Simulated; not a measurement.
**Collinear magnetic orders of 1 ML Fe on Ru(0001), hcp site, 2 substrate layers**

A self-consistent run ends on one state, which hangs on the start. Several orders of 1 ML Fe on Ru(0001), hcp site, 2 substrate layers are therefore started and their energies compared.

Calculated with an electronic-structure code; PBE; plane-wave spin-polarised DFT, collinear, PAW, relaxation of atoms; PAW set soft_1.

**1. The starting structure**

The cell holds 3 atoms: 2 Ru and 1 Fe. Cell: a = 2.706 Å, b = 2.706 Å, c = 18.235 Å, α = 90.0°, β = 90.0°, γ = 120.0°. pseudomorphic film on the measured substrate lattice, hard-sphere layer spacings, unrelaxed, 14 A of vacuum. Vacuum lies along c.

Coordinates:

```cif
data_structure
_symmetry_space_group_name_H-M 'P 1'
_symmetry_Int_Tables_number 1
_cell_length_a 2.7058
_cell_length_b 2.7058
_cell_length_c 18.2354
_cell_angle_alpha 90.000
_cell_angle_beta 90.000
_cell_angle_gamma 120.000
_cell_volume 115.62
loop_
_atom_site_label
_atom_site_type_symbol
_atom_site_fract_x
_atom_site_fract_y
_atom_site_fract_z
_atom_site_occupancy
Ru1 Ru 0.00000 0.00000 0.38387 1
Ru2 Ru 0.66667 0.33333 0.50128 1
Fe3 Fe 0.00000 0.00000 0.61613 1
```

**2. Coarse relaxation**

The atoms that the input leaves free are moved downhill until their forces fall under the threshold; the cell stays fixed.

Input file input.yaml:

```yaml
crystal:
  lattice:
    - [2.7058, 0.0, 0.0]
    - [-1.3529, 2.343292, 0.0]
    - [0.0, 0.0, 18.235418]
  atoms:
    - { symbol: Ru, position: [0.0, 0.0, 0.383868] }
    - { symbol: Ru, position: [0.666667, 0.333333, 0.501275] }
    - { symbol: Fe, position: [0.0, 0.0, 0.616132], spin: 2.8 }
magnetization:
  spin_polarized: true
kpoints:
  mp_grid: { grid: [12, 12, 1] }
hamiltonian:
  xc: pbe
  pseudopotentials: { kind: paw, paw: { folder: soft_1 } }
scf:
  occupations: { method: fermi_dirac, width: 0.1 }
  lower_state_search: "off"
relax:
  adjacent_minimum: "off"
  f_tol: 0.05
  max_steps: 40
```

On the command line:

```sh
$ dft run input.yaml --threads 4 --pin off --max-ram 8192MiB --backend cpu --events-out ev --progress --plain --runs-dir out
```

Numbers of over 12 decimals in the logs are rounded to 6 here.

The log of the run:

```text
Warning: the atoms were moved onto the symmetric positions of the space group found under crystal.symmetry.tolerance 1.0e-5 (fractional; no operation is sought that the atoms, as they stand in a round, miss by more than twice it, and no atom is moved by as much as it), and the run uses the moved positions. Before a round's move an operation carried an atom to 1.80e-6 Å from where it should land, the largest such dist [...]
Engine: dft, aarch64-unknown-linux-gnu
Pseudopotentials: kind: paw
Pseudopotential: Ru, paw, valence charge 16, recommended cutoff 420 eV (normal), soft_1/Ru.paw
Pseudopotential: Fe, paw, valence charge 16, recommended cutoff 420 eV (normal), soft_1/Fe.paw
Functional definition: PBE
  parameter kappa = 0.804
  parameter beta = 0.066725
  exchange = pbe_x(kappa = kappa, mu = beta*pi^2/3)
  correlation = pbe_c(beta = beta)
Crystal: 3 atoms, lattice volume = 115.621 Å³
Basis set: ecut = 420 eV, 2287 PW (Γ), exchange–correlation on 40×40×250 points (8 copies of the dense FFT grid, shifted against one another)
Bands: 31, of which v1, the nominal top of the filled ones, is band 24 counted from 1 (23 counted from 0)
Symmetry: 6 space group operations
Space group: P3m1 (ITA 156), of the structure as read, at distance tolerance 4.9e-5 Å
Magnetic group: BNS 156.49 (UNI 1279), of the structure as read, at distance tolerance 4.9e-5 Å
k-points: 19 of 144 (time reversal used)
Non-local potential: Ru, projectors of the file, l = 0: 3, l = 1: 2, l = 2: 2, l = 3: 1
Non-local potential: Fe, projectors of the file, l = 0: 3, l = 1: 2, l = 2: 3, l = 3: 1
PAW form: soft (Blöchl's): semilocal exchange-correlation on the pseudo side does not see the compensation charge
PAW one-centre angular grid: Ru, 590 points (default); XC on 64 Gauss nodes
PAW one-centre angular grid: Fe, 590 points (default); XC on 64 Gauss nodes
Initial density: superposition of atomic densities (neutral atoms: chi_scale 0, normalization atom)
Starting moments: Σ|m| = 2.8 μB on 1 of 3 sites
Initial wavefunctions: pseudopotential atomic-orbital guess
Functional: x = pbe(κ = 0.804, μ = 0.219515), c = pbe(β = 0.066725)
SCF iter   1: F=—  HF=-16239.680112 eV  |F-HF|=—  |Δ(HF+E_count)|=         —  Δρ=1.32e-1 (↑5.26e-2 ↓1.32e-1)  dr2=1.43e2  dr2_m=2.86e0  M=1.222 μB ∫|m|=1.383 μB  β_m=0.30  ethr=3.10e-3  ⟨swp⟩=7.9  Hψ=5687  notcnv=0
preconditioner: auto → LDOS  [metal: Δε(μ)=0.011 eV  Ē_g=5.574 eV  σ=0.100 eV  W_gap=0.03  n_scr=12 (ndim 8)  ℏωp=16.9 eV  f_vac=0.562  D(μ)=3.20/eV (n_scr^D=12)]
spin=Collinear: LDOS preconditioning applied to the charge; magnetization (m = ρ↑ − ρ↓) channel mixes plain (no charge-response kernel on spin).
SCF iter   2: F=—  HF=-16236.948636 eV  |F-HF|=—  |Δ(HF+E_count)|=    2.73e0  Δρ=7.35e-2 (↑3.97e-2 ↓7.35e-2)  dr2=6.58e1  dr2_m=4.87e-1  M=1.416 μB ∫|m|=1.742 μB  β_m=0.30  ethr=3.10e-3  ⟨swp⟩=2.4  Hψ=2469  notcnv=0
SCF iter   3: F=—  HF=-16235.683042 eV  |F-HF|=—  |Δ(HF+E_count)|=    1.27e0  Δρ=2.44e-2 (↑1.31e-2 ↓2.44e-2)  dr2=1.20e0  dr2_m=2.42e-1  M=2.107 μB ∫|m|=2.621 μB  β_m=1.00  ethr=3.10e-3  ⟨swp⟩=3.7  Hψ=2730  notcnv=0
SCF iter   4: F=—  HF=-16235.634906 eV  |F-HF|=—  |Δ(HF+E_count)|=   4.81e-2  Δρ=8.68e-3 (↑8.68e-3 ↓4.17e-3)  dr2=6.41e-1  dr2_m=1.27e-2  M=2.028 μB ∫|m|=2.798 μB  β_m=1.00  ethr=2.51e-3  ⟨swp⟩=2.8  Hψ=2165  notcnv=0
SCF iter   5: F=—  HF=-16235.695372 eV  |F-HF|=—  |Δ(HF+E_count)|=   6.05e-2  Δρ=1.65e-2 (↑4.21e-3 ↓1.65e-2)  dr2=1.77e0  dr2_m=8.05e-2  M=2.245 μB ∫|m|=3.084 μB  β_m=1.00  ethr=1.34e-3  ⟨swp⟩=2.0  Hψ=1360  notcnv=0
SCF iter   6: F=—  HF=-16235.675610 eV  |F-HF|=—  |Δ(HF+E_count)|=   1.98e-2  Δρ=6.74e-3 (↑2.81e-3 ↓6.74e-3)  dr2=5.58e-1  dr2_m=4.85e-3  M=2.269 μB ∫|m|=3.168 μB  β_m=1.00  ethr=1.34e-3  ⟨swp⟩=1.6  Hψ=1330  notcnv=0
SCF iter   7: F=—  HF=-16235.706274 eV  |F-HF|=—  |Δ(HF+E_count)|=   3.07e-2  Δρ=6.96e-3 (↑2.78e-3 ↓6.96e-3)  dr2=4.48e-1  dr2_m=1.28e-2  M=2.099 μB ∫|m|=3.083 μB  β_m=0.30  ethr=1.16e-3  ⟨swp⟩=2.0  Hψ=1369  notcnv=0
Mixer restart at iter 7: flushing history
spin-set hold released at iteration 7 (site moments contracting): the magnetisation degrees of freedom join the quasi-Newton model from the next iteration; the mixer history was flushed
SCF iter   8: F=—  HF=-16235.727337 eV  |F-HF|=—  |Δ(HF+E_count)|=   2.11e-2  Δρ=3.83e-3 (↑2.32e-3 ↓3.83e-3)  dr2=2.21e-1  dr2_m=1.97e-3  M=2.120 μB ∫|m|=3.123 μB  β_m=0.65  ethr=9.34e-4  ⟨swp⟩=1.3  Hψ=1334  notcnv=0
SCF iter   9: F=—  HF=-16235.752352 eV  |F-HF|=—  |Δ(HF+E_count)|=   2.50e-2  Δρ=4.85e-3 (↑1.77e-3 ↓4.85e-3)  dr2=4.14e-2  dr2_m=1.13e-2  M=2.219 μB ∫|m|=3.277 μB  β_m=0.82  ethr=4.60e-4  ⟨swp⟩=1.9  Hψ=1521  notcnv=0
SCF iter  10: F=—  HF=-16235.756434 eV  |F-HF|=—  |Δ(HF+E_count)|=   4.08e-3  Δρ=3.23e-3 (↑3.23e-3 ↓9.52e-4)  dr2=1.52e-2  dr2_m=2.19e-3  M=2.221 μB ∫|m|=3.296 μB  β_m=0.74  ethr=8.62e-5  ⟨swp⟩=2.1  Hψ=1892  notcnv=0
SCF iter  11: F=—  HF=-16235.754492 eV  |F-HF|=—  |Δ(HF+E_count)|=   1.94e-3  Δρ=1.77e-3 (↑1.26e-3 ↓1.77e-3)  dr2=1.47e-2  dr2_m=9.32e-5  M=2.246 μB ∫|m|=3.336 μB  β_m=0.60  ethr=3.16e-5  ⟨swp⟩=2.0  Hψ=2212  notcnv=0
SCF iter  12: F=—  HF=-16235.753833 eV  |F-HF|=—  |Δ(HF+E_count)|=   6.59e-4  Δρ=6.82e-4 (↑5.74e-4 ↓6.82e-4)  dr2=2.00e-3  dr2_m=2.07e-5  M=2.233 μB ∫|m|=3.331 μB  β_m=0.54  ethr=3.06e-5  ⟨swp⟩=1.3  Hψ=1212  notcnv=0
SCF iter  13: F=—  HF=-16235.753619 eV  |F-HF|=—  |Δ(HF+E_count)|=   2.13e-4  Δρ=2.09e-4 (↑1.77e-4 ↓2.09e-4)  dr2=1.40e-4  dr2_m=1.08e-5  M=2.227 μB ∫|m|=3.331 μB  β_m=0.76  ethr=4.17e-6  ⟨swp⟩=2.0  Hψ=1566  notcnv=0
SCF iter  14: F=-16235.753601 eV  HF=-16235.753626 eV  |F-HF|=2.50e-5  |Δ(HF+E_count)|=   6.33e-6  Δρ=6.65e-5 (↑6.37e-5 ↓6.65e-5)  dr2=2.91e-5  dr2_m=3.26e-6  M=2.220 μB ∫|m|=3.332 μB  ethr=1.30e-7  ⟨swp⟩=3.2  Hψ=4513  notcnv=0
SCF 1 converged in 14 iterations: F = -16235.753601 eV  dr2 = 2.91e-5
[...]
relax step   1: F+E_penalty+E_count = -16235.75360084 eV  Δ(F+E_penalty+E_count) = +0.000e0 eV  max|allowed force component| = 8.469e-1 eV/Å  Δτ_max = 0.0000 Å  (14 SCF iters, dr2 threshold 6.25e-5 eV, accepted)
[...]
relax step   2: F+E_penalty+E_count = -16235.77836792 eV  Δ(F+E_penalty+E_count) = -2.477e-2 eV  max|allowed force component| = 6.975e-1 eV/Å  Δτ_max = 0.1084 Å  (8 SCF iters, dr2 threshold 4.48e-5 eV, accepted)
[...]
relax step   4: F+E_penalty+E_count = -16235.79770914 eV  Δ(F+E_penalty+E_count) = -2.319e-4 eV  max|allowed force component| = 2.136e-2 eV/Å  Δτ_max = 0.0030 Å  (7 SCF iters, accepted)
SCF converged after 7 iterations
Magnetization: 2.1912 μB (25.0956 up, 22.9044 down)
Absolute magnetization: 3.2497 μB (∫|ρ↑−ρ↓|, with the PAW one-centre terms)
Spin contamination: 0.5729 ħ² per cell (⟨S²⟩ above its minimum at these occupations)
Per-site moments (μB) at R_I (Å): [(-0.251017, 1.064627), (-0.170089, 1.064627), (2.648447, 1.066236)]
Free energy (F): -16235.797709 eV
Harris-Foulkes:  -16235.797709 eV  (|F-HF|=3.08e-8)
Internal energy: -16235.645451 eV  (E = F + TS)
E sigma→0 (E₀):  -16235.721580 eV
Entropy (-TS):   -0.152258 eV (-50.753 meV/atom)
Fermi energy:    4.267915 eV
--- Per-component energies (eV) ---
  E_band       = -1156.548926
  E_kinetic    = 1244.731055
  E_local      = -50175.275990  (includes V_loc(G=0)·N_el)
  E_nonlocal   = 1120.085371
  E_hartree    = 24060.758784
  E_xc         = -446.657963
  E_vxc        = -566.605463  (∫ρ·V_xc dr)
  E_paw        = -8387.286562  (= ΣΔE_a)
  E_vpaw       = -901.001370  (= ΣTr[D̂ρ^β])
  E_aug_tail   = 0.000312  (compensation charges beyond the density's cutoff)
  E_ewald      = 16347.999543
  E_smearing   = -0.152258  (= −TS)
  E_closure    = -0.000000  (closes the sum)
  Σ components = -16235.797709   (vs F -16235.797709, Δ=0.00e0)
--- Forces (eV/Å), atoms counted from 1 ---
  atom   1  Ru    -0.00000000     0.00000000    -0.00355010
  atom   2  Ru     0.00000000    -0.00000000     0.02131221
  atom   3  Fe     0.00000000     0.00000000    -0.01789637
  max |Σ_I F_I| component: 1.34e-4 eV/Å
--- Relaxed structure (4 steps of the walk, 4 accepted, 0 SCFs on fresh bases) ---
  F+E_penalty+E_count = -16235.79770914 eV   max|allowed force component| = 2.136e-2 eV/Å
  atoms:
    - { symbol: Ru, position: [2.245826604121212e-17, 1.2335830501787006e-17, 0.387674] }
    - { symbol: Ru, position: [0.666667, 0.333333, 0.500335] }
    - { symbol: Fe, position: [1.9129739612185076e-17, 1.2335830501787006e-17, 0.613265] }
```

Elapsed: 13 s, on 4 threads of Arm Neoverse V1, shared host; peak memory 0.44 GiB; 48 s of CPU time.

Step by step:

```tsv
step	energy less that of the first step (eV)	largest force component (eV/Å)
1	0.0000	0.8469
2	-0.0248	0.6975
3	-0.0439	0.0790
4	-0.0441	0.0214
```

Forces are held to the 6 operations that the run works with; a distortion that breaks them can't arise in this run.

The atoms that moved most (Å):

```tsv
atom	dx	dy	dz	length
Ru1	0.000	0.000	0.069	0.069
Fe3	0.000	0.000	-0.052	0.052
Ru2	0.000	0.000	-0.017	0.017
```

Final coordinates:

```xyz
3
Lattice="2.7058 0.0000 0.0000 -1.3529 2.3433 0.0000 0.0000 0.0000 18.2354" Properties=species:S:1:pos:R:3
Ru    0.0000    0.0000    7.0694
Ru    1.3529    0.7811    9.1238
Fe    0.0000    0.0000   11.1831
```

The relaxation ends 15 meV an atom lower, with a largest force component of 0.021 eV/Å.

**3. Relaxation**

The relaxation goes on from the geometry reached so far.

input.yaml, the sections that differ from step 2:

```yaml
crystal:
  lattice:
    - [2.70580027, 0.0, 0.0]
    - [-1.35290013, 2.34329177, 0.0]
    - [0.0, 0.0, 18.235418]
  atoms:
    - { symbol: Ru, position: [0.0, 0.0, 0.38767421] }
    - { symbol: Ru, position: [0.66666667, 0.33333333, 0.50033545] }
    - { symbol: Fe, position: [0.0, 0.0, 0.61326533], spin: 2.8 }
kpoints:
  mp_grid: { grid: [18, 18, 1] }
relax:
  adjacent_minimum: "off"
  f_tol: 0.01
  max_steps: 60
# magnetization, hamiltonian, scf: as in step 2
```

The log of the run:

```text
[...]
Crystal: 3 atoms, lattice volume = 115.621 Å³
Basis set: ecut = 420 eV, 2287 PW (Γ), exchange–correlation on 40×40×250 points (8 copies of the dense FFT grid, shifted against one another)
Bands: 31, of which v1, the nominal top of the filled ones, is band 24 counted from 1 (23 counted from 0)
Symmetry: 6 space group operations
[...]
k-points: 37 of 324 (time reversal used)
[...]
Starting moments: Σ|m| = 2.8 μB on 1 of 3 sites
[...]
SCF iter   1: F=—  HF=-16239.693365 eV  |F-HF|=—  |Δ(HF+E_count)|=         —  Δρ=1.28e-1 (↑5.12e-2 ↓1.28e-1)  dr2=1.31e2  dr2_m=2.66e0  M=1.297 μB ∫|m|=1.432 μB  β_m=0.30  ethr=3.10e-3  ⟨swp⟩=8.3  Hψ=11401  notcnv=0
[...]
SCF iter  15: F=-16235.800408 eV  HF=-16235.800409 eV  |F-HF|=5.21e-7  |Δ(HF+E_count)|=   2.04e-6  Δρ=1.95e-5 (↑1.95e-5 ↓1.67e-5)  dr2=7.88e-7  dr2_m=2.24e-7  M=2.269 μB ∫|m|=3.199 μB  ethr=5.21e-9  ⟨swp⟩=3.2  Hψ=8562  notcnv=0
SCF 1 converged in 15 iterations: F = -16235.800408 eV  dr2 = 7.88e-7
[...]
relax step   1: F+E_penalty+E_count = -16235.80040800 eV  Δ(F+E_penalty+E_count) = +0.000e0 eV  max|allowed force component| = 1.332e-2 eV/Å  Δτ_max = 0.0000 Å  (15 SCF iters, dr2 threshold 2.50e-6 eV, accepted)
[...]
SCF 2 converged in 6 iterations: F = -16235.800415 eV  dr2 = 2.03e-8
relax step   2: F+E_penalty+E_count = -16235.80041500 eV  Δ(F+E_penalty+E_count) = -7.002e-6 eV  max|allowed force component| = 3.999e-3 eV/Å  Δτ_max = 0.0009 Å  (6 SCF iters, accepted)
SCF converged after 6 iterations
Magnetization: 2.2691 μB (25.1345 up, 22.8655 down)
Absolute magnetization: 3.2016 μB (∫|ρ↑−ρ↓|, with the PAW one-centre terms)
[...]
Per-site moments (μB) at R_I (Å): [(-0.214380, 1.064142), (-0.150794, 1.064142), (2.659191, 1.066292)]
Free energy (F): -16235.800415 eV
[...]
Internal energy: -16235.648502 eV  (E = F + TS)
E sigma→0 (E₀):  -16235.724459 eV
Entropy (-TS):   -0.151913 eV (-50.638 meV/atom)
Fermi energy:    4.269190 eV
[...]
--- Forces (eV/Å), atoms counted from 1 ---
  atom   1  Ru     0.00000000     0.00000000    -0.00399989
  atom   2  Ru     0.00000000    -0.00000000     0.00186386
  atom   3  Fe    -0.00000000     0.00000000     0.00213354
  max |Σ_I F_I| component: 2.49e-6 eV/Å
--- Relaxed structure (2 steps of the walk, 2 accepted, 0 SCFs on fresh bases) ---
  F+E_penalty+E_count = -16235.80041500 eV   max|allowed force component| = 3.999e-3 eV/Å
  atoms:
    - { symbol: Ru, position: [2.0572382051949264e-17, -6.167905696955864e-17, 0.387725] }
    - { symbol: Ru, position: [0.666667, 0.333333, 0.500305] }
    - { symbol: Fe, position: [2.0554494795085788e-17, -6.167905696958068e-17, 0.613245] }
```

Run time: 13 s. Hardware: 4 threads; peak memory 0.51 GiB.

No atom moved by 0.005 Å in the relaxation.

(Part 1 of 2 ends here.)

[Logs and program files are shortened in this print: banners, set-up blocks, solver, clock and traceback lines can be left out without a mark of their own.]

[Logs are printed without paths, hosts, clocks, repeated set-up lines and the standing remarks that a program may print on its own settings, such as how far it seeks lower states.]

[Hosts, paths, dates, database ids (printed as entryN), source tags and the programs' standing remarks are cut or masked in the printed files.]

[Where a cell is said to come from a database of computed structures, the database is the Materials Project.]
